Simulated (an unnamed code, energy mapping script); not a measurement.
# NaFeO2 in the alpha-NaFeO2 structure: exchange couplings from total energies

Aim: the exchange couplings of NaFeO2 in the alpha-NaFeO2 structure from the energies of a few collinear orders, and the ordering temperature that they give.

Method: PBE with U = 4.5 eV on Fe d, ortho-atomic projectors; plane waves, U on orthogonalised atomic orbitals unless named otherwise, collinear spin, no spin–orbit coupling, in the unnamed code.

Most raw output is cut from this account.

### 1. Set-up

Symmetry: R-3m, No. 166, trigonal system. Conventional cell: a = 3.053 Å, b = 3.053 Å, c = 16.110 Å, α = 90.00°, β = 90.00°, γ = 120.00°. Nearest to Na lie 6 O at 2.37 Å. Fe has 6 O at 2.08 Å nearest. Nearest to O lie 3 Fe at 2.08 Å and 3 Na at 2.37 Å. alpha-NaFeO2 prototype, lattice guessed from radii. Farther neighbours and most contacts between anions are not listed.

This cell was built for the study (alpha-NaFeO2 prototype, lattice guessed from radii), not taken from an experiment; the compound need not form in this structure.

The cell was relaxed beforehand in the unnamed code under PBE with U = 4.5 eV on Fe d, ortho-atomic projectors, D3(BJ) dispersion, from parallel moments.

The U corrects the self-interaction that lets semilocal functionals spread d and f electrons too far. Its value here is typed, not computed.

### 2. Run 1 (parallel; cell A, 8 atoms)

The parallel order is the zero of energy for this cell and mesh.

The input, input.yaml:

```yaml
crystal:
  lattice:
    - [-1.52650562, 2.643985292, 8.332e-06]
    - [-4.57951686, -2.643985292, -8.332e-06]
    - [1.52650562, 0.88131151, 5.369932749]
  atoms:
    - { symbol: Na, position: [0.5, 0.5, 0.0] }
    - { symbol: Na, position: [0.0, 0.0, 0.0] }
    - { symbol: Fe, position: [0.5, 0.0, 0.5], spin: 4.0 }
    - { symbol: Fe, position: [0.0, 0.5, 0.5], spin: 4.0 }
    - { symbol: O, position: [0.5, 0.735022839, 0.705068517] }
    - { symbol: O, position: [0.0, 0.235022839, 0.705068517] }
    - { symbol: O, position: [0.5, 0.264977161, 0.294931483] }
    - { symbol: O, position: [0.0, 0.764977161, 0.294931483] }
magnetization:
  spin_polarized: true
kpoints:
  mp_grid: { grid: [8, 5, 5] }
hamiltonian:
  xc: pbe
  hubbard:
    sites: [{ species: Fe, l: d, u_eff: 4.5 }]
    projectors: ortho-atomic
scf:
  occupations: { method: fermi_dirac, width: 0.05 }
  max_iter: 6
output:
  eigenvalues: true
```

Launch:

```
> dft run input.yaml --threads 4 --pin off --max-ram 8192MiB --backend cpu --events-out ev --progress --plain --runs-dir out
```

Wall time 11 s (4 threads of Arm Neoverse V1, shared host); peak memory 0.71 GiB.

The program's message: “Error: did not converge after 6 iterations: onsite_residual = 7.65e-2 (threshold 1.00e-7), under the density mixer `msr1`, which `scf.mixing.algorithm: auto` chose by the deck's other keys (type `scf. …”

The fault put into the input: too few SCF iterations.

### 3. Parallel start in cell B (12 atoms)

A new cell needs its own zero of energy.

The input, input.yaml:

```yaml
crystal:
  lattice:
    - [-4.57951686, -2.643985292, -8.332e-06]
    - [-4.57951686, 2.643985292, 8.332e-06]
    - [-1.52650562, -0.88131151, -5.369932749]
  atoms:
    - { symbol: Na, position: [0.666666667, 0.666666667, 0.0] }
    - { symbol: Na, position: [0.333333333, 0.333333333, 0.0] }
    - { symbol: Na, position: [0.0, 0.0, 0.0] }
    - { symbol: Fe, position: [0.166666667, 0.666666667, 0.5], spin: 4.0 }
    - { symbol: Fe, position: [0.833333333, 0.333333333, 0.5], spin: 4.0 }
    - { symbol: Fe, position: [0.5, 0.0, 0.5], spin: 4.0 }
    - { symbol: O, position: [0.901689506, 0.666666667, 0.294931483] }
    - { symbol: O, position: [0.568356172, 0.333333333, 0.294931483] }
    - { symbol: O, position: [0.235022839, 0.0, 0.294931483] }
    - { symbol: O, position: [0.431643828, 0.666666667, 0.705068517] }
    - { symbol: O, position: [0.098310494, 0.333333333, 0.705068517] }
    - { symbol: O, position: [0.764977161, 0.0, 0.705068517] }
magnetization:
  spin_polarized: true
kpoints:
  mp_grid: { grid: [6, 6, 5] }
hamiltonian:
  xc: pbe
  hubbard:
    sites: [{ species: Fe, l: d, u_eff: 4.5 }]
    projectors: ortho-atomic
scf:
  occupations: { method: fermi_dirac, width: 0.05 }
  max_iter: 6
output:
  eigenvalues: true
```

The job ended after 23 s (4 threads; peak memory 1.1 GiB).

The run stopped without converging, so none of its numbers is a property of the system.

The program's message: “Error: did not converge after 6 iterations: onsite_residual = 1.15e-1 (threshold 1.00e-7), under the density mixer `msr1`, which `scf.mixing.algorithm: auto` chose by the deck's other keys (type `scf. …”

The fault put into the input: too few SCF iterations.

### 4. Run 3 (parallel; cell C, 8 atoms)

The parallel order again, as the reference for this cell.

input.yaml, the sections that differ from step 3:

```yaml
crystal:
  lattice:
    - [1.52650562, -2.643985292, -8.332e-06]
    - [3.05301124, 0.0, 0.0]
    - [1.52650562, -0.881362272, 10.739857166]
  atoms:
    - { symbol: Na, position: [0.0, 0.0, 0.0] }
    - { symbol: Na, position: [0.5, 0.5, 0.5] }
    - { symbol: Fe, position: [0.75, 0.75, 0.75], spin: 4.0 }
    - { symbol: Fe, position: [0.25, 0.25, 0.25], spin: 4.0 }
    - { symbol: O, position: [0.88248858, 0.88248858, 0.352534259] }
    - { symbol: O, position: [0.38248858, 0.38248858, 0.852534258] }
    - { symbol: O, position: [0.61751142, 0.61751142, 0.147465742] }
    - { symbol: O, position: [0.117511419, 0.117511419, 0.647465742] }
kpoints:
  mp_grid: { grid: [10, 10, 10] }
# magnetization, hamiltonian, scf, output: as in step 3
```

Wall time 18 s (4 threads); peak memory 1 GiB.

The run stopped without converging, so none of its numbers is a property of the system.

The program's message: “Error: did not converge after 6 iterations: onsite_residual = 7.65e-2 (threshold 1.00e-7), under the density mixer `msr1`, which `scf.mixing.algorithm: auto` chose by the deck's other keys (type `scf. …”

The fault put into the input: too few SCF iterations.

### 5. Parallel start in cell D (8 atoms)

input.yaml, the sections that differ from step 4:

```yaml
crystal:
  lattice:
    - [-3.05301124, 0.0, 0.0]
    - [0.0, 5.287970584, 1.6664e-05]
    - [1.52650562, -0.88131151, -5.369932749]
  atoms:
    - { symbol: Na, position: [0.0, 0.0, 0.0] }
    - { symbol: Na, position: [0.5, 0.5, 0.0] }
    - { symbol: Fe, position: [0.25, 0.75, 0.5], spin: 4.0 }
    - { symbol: Fe, position: [0.75, 0.25, 0.5], spin: 4.0 }
    - { symbol: O, position: [0.647465741, 0.88248858, 0.294931483] }
    - { symbol: O, position: [0.147465742, 0.38248858, 0.294931483] }
    - { symbol: O, position: [0.852534258, 0.61751142, 0.705068517] }
    - { symbol: O, position: [0.352534258, 0.117511419, 0.705068517] }
kpoints:
  mp_grid: { grid: [9, 5, 9] }
# magnetization, hamiltonian, scf, output: as in step 4
```

It took 18 s on 4 threads; peak memory 0.99 GiB.

The run stopped without converging, so none of its numbers is a property of the system.

The program's message: “Error: did not converge after 6 iterations: onsite_residual = 7.65e-2 (threshold 1.00e-7), under the density mixer `msr1`, which `scf.mixing.algorithm: auto` chose by the deck's other keys (type `scf. …”

The fault put into the input: too few SCF iterations.

### 6. Parallel start in cell E (12 atoms)

input.yaml, the sections that differ from step 5:

```yaml
crystal:
  lattice:
    - [1.52650562, -2.643985292, -8.332e-06]
    - [-1.52650562, -0.88131151, -5.369932749]
    - [6.10602248, 5.287970584, 1.6664e-05]
  atoms:
    - { symbol: Na, position: [0.0, 0.0, 0.0] }
    - { symbol: Na, position: [0.666666667, 0.0, 0.333333333] }
    - { symbol: Na, position: [0.333333333, 0.0, 0.666666667] }
    - { symbol: Fe, position: [0.833333333, 0.5, 0.666666667], spin: 4.0 }
    - { symbol: Fe, position: [0.5, 0.5, 0.0], spin: 4.0 }
    - { symbol: Fe, position: [0.166666667, 0.5, 0.333333333], spin: 4.0 }
    - { symbol: O, position: [0.921659054, 0.294931483, 0.843318107] }
    - { symbol: O, position: [0.58832572, 0.294931483, 0.176651441] }
    - { symbol: O, position: [0.254992387, 0.294931483, 0.509984774] }
    - { symbol: O, position: [0.745007613, 0.705068517, 0.490015226] }
    - { symbol: O, position: [0.41167428, 0.705068517, 0.823348559] }
    - { symbol: O, position: [0.078340946, 0.705068517, 0.156681893] }
# magnetization, kpoints, hamiltonian, scf, output: as in step 5
```

Wall time 50 s (4 threads); peak memory 1.8 GiB.

The run stopped without converging, so none of its numbers is a property of the system.

The program's message: “Error: did not converge after 6 iterations: onsite_residual = 1.15e-1 (threshold 1.00e-7), under the density mixer `msr1`, which `scf.mixing.algorithm: auto` chose by the deck's other keys (type `scf. …”

The fault put into the input: too few SCF iterations.

### 7. From energies to couplings

Each energy difference is a sum of couplings weighted by the pairs that the order reverses. A few near shells are fitted to the differences by least squares. Energies are those extrapolated to zero occupation width, not the free energies F.

No pair of orders in one cell converged with its signs kept, so no coupling can be fitted.

### 8. Summary of results

| Property | Result |
| --- | --- |
| couplings | not obtained |

What this shows: The runs did not converge or finish, so there are no energies to compare. The fault in the inputs: too few SCF iterations.

1 further run of the session is left out of this account and of its counts and ranges: runs hit by known faults of a program or its files, repeats, responses too ill-conditioned to give a U, cells squeezed past sense, harmless faults, or fits whose shells could not be counted again from the structure.

[Logs and program files are shortened in this print: banners, set-up blocks, solver, clock and traceback lines can be left out without a mark of their own.]

[Logs are printed without paths, hosts, clocks, repeated set-up lines and the standing remarks that a program may print on its own settings, such as how far it seeks lower states.]

[Hosts, paths, dates, database ids (printed as entryN), source tags and the programs' standing remarks are cut or masked in the printed files.]

[Where a cell is said to come from a database of computed structures, the database is the Materials Project.]
